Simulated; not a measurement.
**Band gap of AlGaN2 (heterobilayer) from density functionals to GW**

Aim: the gap of AlGaN2 (heterobilayer) at several levels of theory on one structure, with the time that each takes.

Program: an electronic-structure code. Level of theory: density functionals, hybrids and G0W0, plane waves, PAW. Results are calculated unless marked as measured.

## (1) Set-up

The cell holds 4 atoms: 1 Ga, 2 N and 1 Al. Cell: a = 3.143 Å, b = 3.143 Å, c = 30.900 Å, α = 90.0°, β = 90.0°, γ = 120.0°. Regions: layer 1 (GaN-hc), 2 atoms (1 Ga and 1 N); layer 2 (AlN-hc), 2 atoms (1 Al and 1 N). Vacuum lies along c.

The structure was relaxed with PBEsol-D3(BJ). The runs that relaxed it are not among those shown. The Coulomb interaction is cut off across the vacuum.

## (2) PBEsol on the 9×9×1 mesh

The cheap functional maps the bands first; the places of the edges decide which points the dearer methods must see.

This step: DFT, PBEsol, plane waves, PAW; PAW set soft_1.

input.yaml

```yaml
crystal:
  lattice:
    - [3.1433178892, 0.0, 0.0]
    - [-1.5716589446, 2.7221931442, 0.0]
    - [0.0, 0.0, 30.9]
  atoms:
    - { symbol: Ga, position: [0.3333333333, 0.6666666667, 0.4384455053] }
    - { symbol: "N", position: [0.6666666667, 0.3333333333, 0.4377998544] }
    - { symbol: Al, position: [0.3333333333, 0.6666666667, 0.5618777573] }
    - { symbol: "N", position: [0.6666666667, 0.3333333333, 0.5622001456] }
  periodic: [true, true, false]
kpoints:
  mp_grid: { grid: [9, 9, 1] }
  band_path:
    path:
      - [0, 0, 0]
      - [0.5, 0, 0]
      - [0.3333333333333, 0.3333333333333, 0]
      - [0, 0, 0]
    npoints: 10
hamiltonian:
  xc: pbesol
  pseudopotentials: { kind: paw, paw: { folder: soft_1 }, xc_functional: pbe }
scf:
  occupations: { method: fermi_dirac, width: 0.02 }
  n_extra_bands: 5
output:
  eigenvalues: true
  write_density: true
  write_potential: true
  elf: true
  volumetric_format: npy
```

Run with:

```
> dft run input.yaml --threads 8 --pin off --max-ram 17510MiB --backend cpu --events-out ev --progress --plain --runs-dir out
```

Numbers of over 12 decimals in the logs are rounded to 6 here.

Output:

```text
scf.n_extra_bands = 5 over 13 filled bands (N_el = 26.0): the run solves 18 bands
Engine: dft, aarch64-unknown-linux-gnu
Pseudopotentials: kind: paw
Pseudopotential: Ga, paw, valence charge 13, recommended cutoff 420 eV (normal), soft_1/Ga.paw
Pseudopotential: N, paw, valence charge 5, recommended cutoff 420 eV (normal), soft_1/N.paw
Pseudopotential: Al, paw, valence charge 3, recommended cutoff 420 eV (normal), soft_1/Al.paw
Functional definition: PBEsol
  exchange = pbesol_x
  correlation = pbesol_c
Crystal: 4 atoms, lattice volume = 264.403 Å³
Basis set: ecut = 420 eV, 5119 PW (Γ)
Bands: 18, of which v1, the nominal top of the filled ones, is band 13 counted from 1 (12 counted from 0)
Symmetry: 6 space group operations
Space group: P3m1 (ITA 156), of the structure as read, at distance tolerance 6.4e-5 Å
k-points: 12 of 81 (time reversal used)
Non-local potential: Ga, projectors of the file, l = 0: 2, l = 1: 2, l = 2: 3, l = 3: 1
Non-local potential: N, projectors of the file, l = 0: 2, l = 1: 2, l = 2: 1
Non-local potential: Al, projectors of the file, l = 0: 2, l = 1: 2, l = 2: 1
PAW form: soft (Blöchl's): semilocal exchange-correlation on the pseudo side does not see the compensation charge
PAW frozen core: Ga, regenerated for the run's functional, and the local potential with it (the file was generated under x = pbe(κ = 0.804, μ = 0.219515), c = pbe(β = 0.066725))
PAW frozen core: N, regenerated for the run's functional, and the local potential with it (the file was generated under x = pbe(κ = 0.804, μ = 0.219515), c = pbe(β = 0.066725))
PAW frozen core: Al, regenerated for the run's functional, and the local potential with it (the file was generated under x = pbe(κ = 0.804, μ = 0.219515), c = pbe(β = 0.066725))
PAW one-centre angular grid: Ga, 590 points (default); XC on 64 Gauss nodes
PAW one-centre angular grid: N, 110 points (default); XC on 64 Gauss nodes
PAW one-centre angular grid: Al, 110 points (default); XC on 64 Gauss nodes
Initial wavefunctions: pseudopotential atomic-orbital guess
Functional: x = pbesol(κ = 0.804, μ = 0.123457), c = pbesol(β = 0.046)
SCF iter   1: F=—  HF=-5032.787490 eV  |F-HF|=—  |Δ(HF+E_count)|=         —  Δρ=7.64e-2  dr2=2.08e1  ethr=3.10e-3  ⟨swp⟩=11.2  Hψ=1749  notcnv=0
preconditioner: auto → Resta (q_TF=auto, 1.854 Å⁻¹)  ε∞=1.6  [insulator: Δε(μ)=4.084 eV  Ē_g=15.213 eV  σ=0.020 eV  W_gap=1.00  n_scr=18 (ndim 8)  ℏωp=11.6 eV  f_vac=0.715  D(μ)=0.00/eV (n_scr^D=0)  ε∞_Penn≈1.6  vacuum switching on, ρ_ref=1.7e-2 e/Å³]
SCF iter   2: F=—  HF=-5027.517182 eV  |F-HF|=—  |Δ(HF+E_count)|=    5.27e0  Δρ=4.16e-2  dr2=2.92e0  ethr=3.10e-3  ⟨swp⟩=4.9  Hψ=722  notcnv=0  defer=12
SCF iter   3: F=—  HF=-5026.766134 eV  |F-HF|=—  |Δ(HF+E_count)|=   7.51e-1  Δρ=1.20e-2  dr2=2.71e-1  ethr=3.10e-3  ⟨swp⟩=3.0  Hψ=575  notcnv=0  defer=12
SCF iter   4: F=—  HF=-5026.721910 eV  |F-HF|=—  |Δ(HF+E_count)|=   4.42e-2  Δρ=4.30e-3  dr2=4.50e-2  ethr=1.04e-3  ⟨swp⟩=4.3  Hψ=517  notcnv=0  defer=12
SCF iter   5: F=—  HF=-5026.699796 eV  |F-HF|=—  |Δ(HF+E_count)|=   2.21e-2  Δρ=1.06e-3  dr2=3.03e-3  ethr=1.73e-4  ⟨swp⟩=4.2  Hψ=629  notcnv=0  defer=12
SCF iter   6: F=—  HF=-5026.698992 eV  |F-HF|=—  |Δ(HF+E_count)|=   8.03e-4  Δρ=3.00e-4  dr2=1.40e-4  ethr=1.17e-5  ⟨swp⟩=3.2  Hψ=497  notcnv=0  defer=12
SCF iter   7: F=—  HF=-5026.699044 eV  |F-HF|=—  |Δ(HF+E_count)|=   5.13e-5  Δρ=1.29e-4  dr2=6.04e-5  ethr=5.37e-7  ⟨swp⟩=3.1  Hψ=455  notcnv=0  defer=12
SCF iter   8: F=—  HF=-5026.699051 eV  |F-HF|=—  |Δ(HF+E_count)|=   7.69e-6  Δρ=2.30e-5  dr2=2.15e-6  ethr=2.32e-7  ⟨swp⟩=2.8  Hψ=392  notcnv=0  defer=12
SCF iter   9: F=—  HF=-5026.699052 eV  |F-HF|=—  |Δ(HF+E_count)|=   9.72e-7  Δρ=8.35e-6  dr2=4.91e-7  ethr=8.27e-9  ⟨swp⟩=3.0  Hψ=374  notcnv=0  defer=12
SCF iter  10: F=-5026.699052 eV  HF=-5026.699052 eV  |F-HF|=1.57e-8  |Δ(HF+E_count)|=   5.31e-8  Δρ=2.74e-6  dr2=2.13e-8  ethr=3.85e-10  ⟨swp⟩=13.1  Hψ=1393  notcnv=0
SCF 1 converged in 10 iterations: F = -5026.699052 eV  dr2 = 2.13e-8
[...]
NSCF: frozen V_eff on 31 k-points
WARN: The output density's exchange-correlation potential varies sharply where the density is thin. Do not read a vacuum level from v_tot or v_xc, or from such a field of the output density. On a cell that repeats whose density bears no net charge and no dipole along the vacuum's axis use v_es (v_loc + v_h of the components); under efield.dipole_correction with no amplitude use v_es + v_field, which holds any externa [...]
SCF converged after 10 iterations
Free energy (F): -5026.699052 eV
Harris-Foulkes:  -5026.699052 eV  (|F-HF|=1.57e-8)
Internal energy: -5026.699052 eV  (E = F + TS)
E sigma→0 (E₀):  -5026.699052 eV
Fermi energy:    -4.234444 eV
--- Per-component energies (eV) ---
  E_band       = -352.987130
  E_kinetic    = 391.948223
  E_local      = -43058.958260  (includes V_loc(G=0)·N_el)
  E_nonlocal   = -9.564526
  E_hartree    = 21506.518676
  E_xc         = -216.747080
  E_vxc        = -233.527300  (∫ρ·V_xc dr)
  E_paw        = -2658.262321  (= ΣΔE_a)
  E_vpaw       = -455.926042  (= ΣTr[D̂ρ^β])
  E_aug_tail   = 0.001460  (compensation charges beyond the density's cutoff)
  E_ewald      = 19017.426459
  E_core_change = 0.938316  (= ΣΔE_core)
  E_smearing   = -0.000000  (= −TS)
  E_closure    = 0.000000  (closes the sum)
  Σ components = -5026.699052   (vs F -5026.699052, Δ=0.00e0)
--- Band table (eV; the first three rows and the last of 12) ---
  k-point 0: bands = [... 9 lower, -6.1920, -6.1920, -5.5899, -5.5899, -3.2213, -1.8707 (-1.8707°), -0.2968 (-0.3077°), -0.0028, ... 1 higher]
  k-point 1: bands = [... 9 lower, -6.8411, -6.5777, -6.2898, -5.8612, -2.6052, -1.3836 (-1.3836°), -0.1135 (-0.1204°), 0.3093, ... 1 higher]
  k-point 2: bands = [... 9 lower, -7.6998, -6.8010, -6.5276, -6.4829, -1.6515, -0.5578 (-0.5578°), 0.1261 (0.1257°), 1.1049, ... 1 higher]
  k-point 11: bands = [... 9 lower, -9.3219, -9.0795, -5.6431, -5.2615, -0.9499, 0.9587, 2.0696, 2.1437, ... 1 higher]
  ° read free of the cell's end (the report's vacuum.weakly_bound_levels)
```

Elapsed: 2.6 s, on 8 threads of Arm Neoverse V1, shared host; peak memory 0.63 GiB; 18 s of CPU time.

Numbers from this step:

```
filled bands                    : 13
gap                             : 2.040 eV
valence top at                  : K
conduction bottom at            : Γ
least direct gap                : 2.369 eV
cell height                     : 30.90 Å
thickness between outer atoms   : 3.844 Å
ionisation potential (top face) : 5.257 eV
electron affinity (top face)    : 3.217 eV
```

The gap is indirect, with the least direct gap 0.33 eV higher.

## (3) PBEsol+SOC on the 9×9×1 mesh

Spin-orbit coupling can split or shift the edges; a non-collinear run measures by how much.

This step: DFT, PBEsol with spin-orbit coupling, plane waves, PAW; PAW set soft_1.

input.yaml

```yaml
crystal:
  lattice:
    - [3.1433178892, 0.0, 0.0]
    - [-1.5716589446, 2.7221931442, 0.0]
    - [0.0, 0.0, 30.9]
  atoms:
    - { symbol: Ga, position: [0.3333333333, 0.6666666667, 0.4384455053] }
    - { symbol: "N", position: [0.6666666667, 0.3333333333, 0.4377998544] }
    - { symbol: Al, position: [0.3333333333, 0.6666666667, 0.5618777573] }
    - { symbol: "N", position: [0.6666666667, 0.3333333333, 0.5622001456] }
  periodic: [true, true, false]
kpoints:
  mp_grid: { grid: [9, 9, 1] }
  band_path:
    path: [[0.0, 0.0, 0.0], [0.5, 0.0, 0.0], [0.3333333333, 0.3333333333, 0.0]]
    npoints: 1
hamiltonian:
  xc: pbesol
  pseudopotentials: { kind: paw_fr, paw: { folder: soft_1 }, xc_functional: pbe }
scf:
  occupations: { method: fixed }
  n_extra_bands: 10
magnetization:
  noncollinear: true
  spin_orbit: true
output:
  eigenvalues: true
```

Output:

```text
[...]
non-collinear run that drives no moment, with spin-orbit: no starting moment large enough to seed its density (crystal.atoms[].spin), no starting occupations that ask for one, no magnetisation constraint and no magnetic field, so the semilocal B_xc is pinned to zero
Crystal: 4 atoms, lattice volume = 264.403 Å³
Basis set: ecut = 420 eV, 5119 PW (Γ)
Bands: 36, of which v1, the nominal top of the filled ones, is band 26 counted from 1 (25 counted from 0)
Symmetry: 6 space group operations + 6 with time reversal
[...]
k-points: 12 of 81 (time reversal used)
Projection manifold: j_resolved (fully-relativistic pseudo-atomic orbitals)
[...]
site 3: m = (+0.0000, +0.0000, +0.0000) μB, |m| = 0.0000 μB  (R = 0.75 Å)
Free energy (F): -5026.777822 eV
[...]
Internal energy: -5026.777822 eV  (E = F + TS)
E sigma→0 (E₀):  -5026.777822 eV
Fermi energy:    -5.259523 eV
[...]
--- Band table (eV; the first three rows and the last of 12) ---
  k-point 0: bands = [... 22 lower, -5.5950, -5.5950, -5.5858, -5.5858, -3.2211, -3.2211, -1.8706 (-1.8706°), -1.8706 (-1.8706°), ... 6 higher]
  k-point 1: bands = [... 22 lower, -6.2898, -6.2898, -5.8617, -5.8615, -2.6052, -2.6051, -1.3839 (-1.3839°), -1.3833 (-1.3833°), ... 6 higher]
  k-point 2: bands = [... 22 lower, -6.5276, -6.5276, -6.4833, -6.4831, -1.6523, -1.6507, -0.5597 (-0.5597°), -0.5561 (-0.5561°), ... 6 higher]
  k-point 11: bands = [... 22 lower, -5.6452, -5.6412, -5.2638, -5.2595, -0.9515, -0.9504, 0.9575, 0.9586, ... 6 higher]
  ° read free of the cell's end (the report's vacuum.weakly_bound_levels)
  °? not known for the slab's own: over its row's bound_up_to_ev there, or no deeper under its free states than its continued_xc_part_ev in size
[key lines of the parts left out:]
SCF converged after 10 iterations
Magnetization: |M| = 0.0000 μB,  M = (+0.0000, +0.0000, +0.0000) μB
```

Elapsed: 8.7 s, on 8 threads; peak memory 1.7 GiB.

Numbers from this step:

- gap: 2.038 eV
- valence top at: K
- conduction bottom at: Γ
- least direct gap: 2.365 eV
- cell height: 30.90 Å
- thickness between outer atoms: 3.844 Å
- ionisation potential (top face): 5.255 eV
- electron affinity (top face): 3.217 eV

The gap is that of PBEsol.

## (4) HSE06 on the 6×6×1 mesh

The screened hybrid is the usual rung above semilocal functionals: a quarter of exact exchange, cut off beyond a few ångström.

This step: DFT, HSE06, plane waves, PAW; PAW set soft_1.

input.yaml, the sections that differ from step 3:

```yaml
kpoints:
  mp_grid: { grid: [6, 6, 1] }
  band_path:
    path: [[0.0, 0.0, 0.0], [0.5, 0.0, 0.0], [0.3333333333, 0.3333333333, 0.0]]
    npoints: 1
hamiltonian:
  xc: hse06
  pseudopotentials: { kind: paw, paw: { folder: soft_1 } }
scf:
  occupations: { method: fixed }
  n_extra_bands: 5
# crystal, output: as in step 3
# magnetization: removed
```

Output:

```text
[...]
davidson cushion auto → on  (no smearing: the cushion is to keep the highest requested band from converging to the state above it; pin scf.eigensolver.cushion to override)
Crystal: 4 atoms, lattice volume = 264.403 Å³
Basis set: ecut = 420 eV, 5119 PW (Γ)
Bands: 18, of which v1, the nominal top of the filled ones, is band 13 counted from 1 (12 counted from 0)
[... 1 set-up line as in the run before ...]
[...]
k-points: 7 of 36 (time reversal used)
[...]
k-point 0: bands = [... 9 lower, -6.9468, -6.9468, -6.1694, -6.1694, -2.6418, -1.3282, -0.1303, 0.1765, ... 1 higher]
  k-point 1: bands = [... 9 lower, -8.1390, -7.7769, -7.1691, -6.7573, -1.5794, -0.5121, 0.3389, 0.8731, ... 1 higher]
  k-point 2: bands = [... 9 lower, -7.7814, -7.5685, -7.5667, -6.8264, -0.2595, 0.4989, 0.6968, 2.2801, ... 1 higher]
  k-point 6: bands = [... 9 lower, -10.2793, -10.0239, -6.2955, -5.8725, -0.2253, 1.7281, 2.7565, 3.0680, ... 1 higher]
  the weakly bound empty levels are not read free of the cell's end (exact_exchange)
[key lines of the parts left out:]
Free energy (F): -5091.123738 eV
Fermi energy:    -5.872465 eV
```

Elapsed: 31 s, on 8 threads; peak memory 3.2 GiB.

Numbers from this step:

| Property | Result |
| --- | --- |
| gap | 3.231 eV |
| valence top at | K |
| conduction bottom at | Γ |
| least direct gap | 3.528 eV |
| ionisation potential (top face) | 5.860 eV |
| electron affinity (top face) | 2.629 eV |

The gap stands +1.19 eV against PBEsol.

## (5) G0W0@PBEsol, 6×6×1 mesh, 389 empty bands, screening to 75 eV, PAW set soft_1 files

G0W0 replaces the xc potential by the self-energy, built once from these orbitals. Only a window of levels is corrected, while the sums run over the empty bands that the input names. This step takes PAW set soft_1 files.

This step: G0W0 on PBEsol, plane waves, PAW; PAW set soft_1.

Changes to input.yaml since step 4:

```diff
@@ -13,12 +13,13 @@
   mp_grid: { grid: [6, 6, 1] }
-  band_path:
-    path: [[0.0, 0.0, 0.0], [0.5, 0.0, 0.0], [0.3333333333, 0.3333333333, 0.0]]
-    npoints: 1
 hamiltonian:
-  xc: hse06
-  pseudopotentials: { kind: paw, paw: { folder: soft_1 } }
+  xc: pbesol
+  pseudopotentials: { kind: paw, paw: { folder: soft_1 }, xc_functional: pbe }
 scf:
   occupations: { method: fixed }
-  n_extra_bands: 5
-output:
-  eigenvalues: true
+  convergence: { dr2_threshold: 1.0e-10 }
+gw:
+  n_empty_bands: 389
+  ecut_chi: 75.0
+  qp_bands: [v2, c2]
+  qp_kpoints: band_edges
+  screening: { model: contour_deformation }
```

Output:

```text
[...]
Crystal: 4 atoms, lattice volume = 264.403 Å³
Basis set: ecut = 420 eV, 5119 PW (Γ)
Bands: 17, of which v1, the nominal top of the filled ones, is band 13 counted from 1 (12 counted from 0)
[... 1 set-up line as in the run before ...]
[...]
k-points: 7 of 36 (time reversal used)
[...]
1    15     -0.9670    -6.2352    -2.7062    -9.8715  0.8107    -0.0178    -0.0369  root
[...]
6    12     -5.6400   -20.0545     3.0339   -16.0589  0.7400    -6.6271    -6.6016  root
     6    13     -5.2580   -20.6750     2.9919   -16.8119  0.7423    -6.1482    -6.1293  root
     6    14     -0.9481    -5.1329    -3.6207    -9.6228  0.7954    -0.0613    -0.0790  root
     6    15      0.9601    -4.9373    -3.8137    -9.7467  0.7786     1.9890     1.9558  root
[key lines of the parts left out:]
SCF converged after 13 iterations
Free energy (F): -5026.694710 eV
Fermi energy:    -5.258047 eV
```

Elapsed: 82 s, on 8 threads; peak memory 5 GiB.

Numbers from this step:

* bands summed: 402
* plane waves in the screening matrix: 379
* G0W0 gap on the mesh: 3.789 eV
* k of the valence top: 0.3333, 0.3333, 0
* k of the conduction bottom: 0, 0, 0
* starting gap on the mesh: 2.039 eV
* least direct G0W0 gap on the computed points: 4.103 eV

The gap on the mesh goes from 2.04 eV to 3.79 eV, a correction of +1.75 eV. Between the two edge states, bare exchange in place of the xc potential would open the gap by 7.62 eV, and correlation takes back 5.87 eV.

## (6) The ladder

Times are wall times on 8 threads of Arm Neoverse V1, shared host, good to a factor of about two. G0W0 rows are gaps on the mesh, lowered by the amount that the mesh misses the start's edges, a rough step that assumes the same correction there, and left as they are where G0W0 moved an edge. Each GW time includes its own self-consistent start, and the row with a band path holds that path's cost.

```csv
level,mesh,"empty bands, cutoff",gap (eV),least direct gap (eV),time
PBEsol,9×9×1,-,2.04,2.37,2.6 s
PBEsol+SOC,9×9×1,-,2.04,2.36,8.7 s
HSE06,6×6×1,-,3.23,3.53,31 s
G0W0@PBEsol,6×6×1,"389, 75 eV",3.79,-,82 s
```

## (7) Results

- PBEsol: 2.04 eV
- PBEsol+SOC: 2.04 eV
- HSE06: 3.23 eV
- G0W0@PBEsol: 3.79 eV (402 bands)
- how G0W0 is read: gap on the mesh, lowered by the amount that the mesh misses the start's edges, a rough step that assumes the same correction there
- known limits: not at the basis limit; coarse mesh for a sheet; no spin-orbit coupling

In words: No functional comes within 0.25 eV of G0W0@PBEsol. Of the functionals, HSE06 lies nearest G0W0@PBEsol (−0.56 eV), at 0.38 times its time. Spin-orbit coupling changes the PBEsol gap by −0.002 eV; only rows marked SOC hold it. Bands and cutoff are finite, so the gap is not at the basis limit. The miss can reach some tenths of an eV and take either sign; the mesh is an error of its own. The mesh in the plane is coarse for a sheet; gap and any exciton binding can still move on denser ones.

[Paths, hosts, dates, memory and timing lines, banners, echoed tables and standing remarks are left out of the program output.]

[Logs are printed without paths, hosts, clocks, repeated set-up lines and the standing remarks that a program may print on its own settings, such as how far it seeks lower states.]

[Runs of the session that timed out or met a known fault of the program may be left out.]

[Cells called generated may have been cut or substituted from an entry of the Crystallography Open Database or the Materials Project.]

[Hosts, paths, dates, database ids (printed as entryN), source tags and the programs' standing remarks are cut or masked in the printed files.]
